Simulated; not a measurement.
Computed results, one entry a study.

```xyz
10
Lattice="3.228 0.000 0.000 -1.614 2.795 0.000 0.000 0.000 29.659" Properties=species:S:1:pos:R:3 subject="Simulated STM of Zr2NF2 MXene, 2 layers, AB" method="plane-wave DFT, LDA, built-in PAW; Tersoff-Hamann images (and 1 further level or step)" program="unnamed code" settings_of_one_run="cutoff 600 eV, 24×24×1 k-mesh, Fermi-Dirac occupations, smearing width 0.05 eV, surface Zr2NF2 MXene, 2 layers, AB, biases (-1.2, -2, -2.8, 1.2, 2, 2.8) V, heights (2.5, 4) Å" cost="4 runs, 8 min in all on 4 threads of Arm Neoverse V2, shared host (the runs of this entry)" notes="The program’s warnings: xc potential rough in thin density. The first relaxation ran with spin and lost its moment, and the later runs have none; other magnetic states were not tried. Spin-orbit coupling is left out. The MXene’s terminations sit over the metal atoms of its far layer; the site over carbon or nitrogen, which some compounds prefer, was not run." work_function="3.60 eV" filled_states_sample_bias_minus_1p2_v_setpoint_the_mean_density_at_2p5_a="corrugation 0.82 Å, highest over F" filled_states_sample_bias_minus_1p2_v_setpoint_the_mean_density_at_4_a="corrugation 0.26 Å, highest over F" filled_states_sample_bias_minus_2_v_setpoint_the_mean_density_at_2p5_a="corrugation 0.80 Å, highest over F" filled_states_sample_bias_minus_2_v_setpoint_the_mean_density_at_4_a="corrugation 0.21 Å, highest over F" filled_states_sample_bias_minus_2p8_v_setpoint_the_mean_density_at_2p5_a="corrugation 0.75 Å, highest over F" filled_states_sample_bias_minus_2p8_v_setpoint_the_mean_density_at_4_a="corrugation 0.18 Å, highest over F" empty_states_sample_bias_plus_1p2_v_setpoint_the_mean_density_at_2p5_a="corrugation 0.22 Å, highest over F" empty_states_sample_bias_plus_1p2_v_setpoint_the_mean_density_at_4_a="corrugation 0.043 Å, highest over F" empty_states_sample_bias_plus_2_v_setpoint_the_mean_density_at_2p5_a="corrugation 0.078 Å, highest over Zr" empty_states_sample_bias_plus_2_v_setpoint_the_mean_density_at_4_a="corrugation 0.0071 Å, too flat to name a site"
F     0.000    1.864    8.500
Zr    1.614    0.932    9.791
N     0.000    0.000   10.947
Zr    0.000    1.864   12.103
F     1.614    0.932   13.394
F     1.614    0.932   16.265
Zr    0.000    0.000   17.555
N     0.000    1.864   18.711
Zr    1.614    0.932   19.868
F     0.000    0.000   21.159
```

[Logs are printed without paths, hosts, clocks, repeated set-up lines and the standing remarks that a program may print on its own settings, such as how far it seeks lower states.]

[Hosts, paths, dates, database ids (printed as entryN), source tags and the programs' standing remarks are cut or masked in the printed files.]
